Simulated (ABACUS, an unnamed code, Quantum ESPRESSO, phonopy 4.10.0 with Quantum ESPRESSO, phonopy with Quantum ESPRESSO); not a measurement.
## Ca3SiN (Pm-3m): zone-centre modes from displaced atoms: from forces to phonons, Quantum ESPRESSO PBEsol

phonopy 4.10.0 with Quantum ESPRESSO 7.5; DFT PBEsol, scalar-relativistic, plane waves, PseudoDojo norm-conserving pseudopotentials.

The structure was built from a prototype and need not be the compound's stable phase.

Symmetry: Pm-3m, No. 221, cubic system. The conventional cell has a = 4.732 Å, b = 4.732 Å, c = 4.732 Å, α = 90.00°, β = 90.00°, γ = 90.00°. Ca has 2 N at 2.37 Å and 8 Ca at 3.35 Å and 4 Si at 3.35 Å nearest. Nearest to Si lie 12 Ca at 3.35 Å. N has 6 Ca at 2.37 Å nearest. Farther neighbours and most contacts between anions are not listed.

Numbers from this step:

- highest optical zone-centre mode (no LO-TO term): 356.3 cm⁻¹
- lowest optical zone-centre mode: 135.6 cm⁻¹

No LO-TO term; unit eigenvectors of the mass-weighted matrix. The modes at Γ (shares of kinetic energy by element, %):

```csv
mode,frequency (cm⁻¹),symmetry,Ca %,Si %,N %
1,0.0,T1u,74,17,9
2,0.0,T1u,74,17,9
3,0.0,T1u,74,17,9
4,135.6,T2u,100,0,0
5,135.6,T2u,100,0,0
6,135.6,T2u,100,0,0
7,167.7,T1u,17,82,1
8,167.7,T1u,17,82,1
9,167.7,T1u,17,82,1
10,257.7,T1u,86,1,13
11,257.7,T1u,86,1,13
12,257.7,T1u,86,1,13
13,356.3,T1u,22,0,78
14,356.3,T1u,22,0,78
15,356.3,T1u,22,0,78
```

Displacements in mode 6 (135.6 cm⁻¹), the largest set to 1:
```
Ca1  0.00 -0.09  1.00
Ca2  0.01  0.00 -1.00
Ca3 -0.01  0.09  0.00
Si4  0.00  0.00  0.00
N5   0.00  0.00  0.00
```

Displacements in mode 8 (167.7 cm⁻¹), the largest set to 1:
```
Ca1  0.02 -0.24 -0.03
Ca2  0.03 -0.18 -0.03
Ca3  0.03 -0.24 -0.02
Si4 -0.13  1.00  0.12
N5   0.01 -0.12 -0.01
```

The lowest optical mode at Γ lies at 136 cm⁻¹.

**Question.** Which input gives these results?

The system, level and task follow from the heading and the kind of results. Meshes, cutoffs and thresholds can't be read from the results; these are the ones that the run used.

File phonons.py:

```python
import numpy as np
import phonopy

ph = phonopy.load('phonopy_disp.yaml', produce_fc=False, is_nac=False)
f = np.load('forces.npy')
ph.forces = f - f.mean(axis=1, keepdims=True)
ph.produce_force_constants()
ph.symmetrize_force_constants()
ph.run_qpoints([[0, 0, 0]])
print('THz', np.round(ph.qpoints.frequencies[0], 3))
ph.set_irreps([0, 0, 0], degeneracy_tolerance=0.05)
ph.show_irreps()
```

On the command line:

```bash
> python phonons.py
```

Run time: 16 min on 2 threads of Intel Xeon Platinum 8375C at 2.90GHz (Ice Lake), shared host (Quantum ESPRESSO, forces on displaced supercells, PBEsol, Ca3SiN, 5 atoms, k-mesh 8×8×8, supercell 1×1×1).

[Host names and launcher messages were left out of these logs when they were recorded.]

[Logs are printed without paths, hosts, clocks, repeated set-up lines and the standing remarks that a program may print on its own settings, such as how far it seeks lower states.]

[Hosts, paths, dates, database ids (printed as entryN), source tags and the programs' standing remarks are cut or masked in the printed files.]
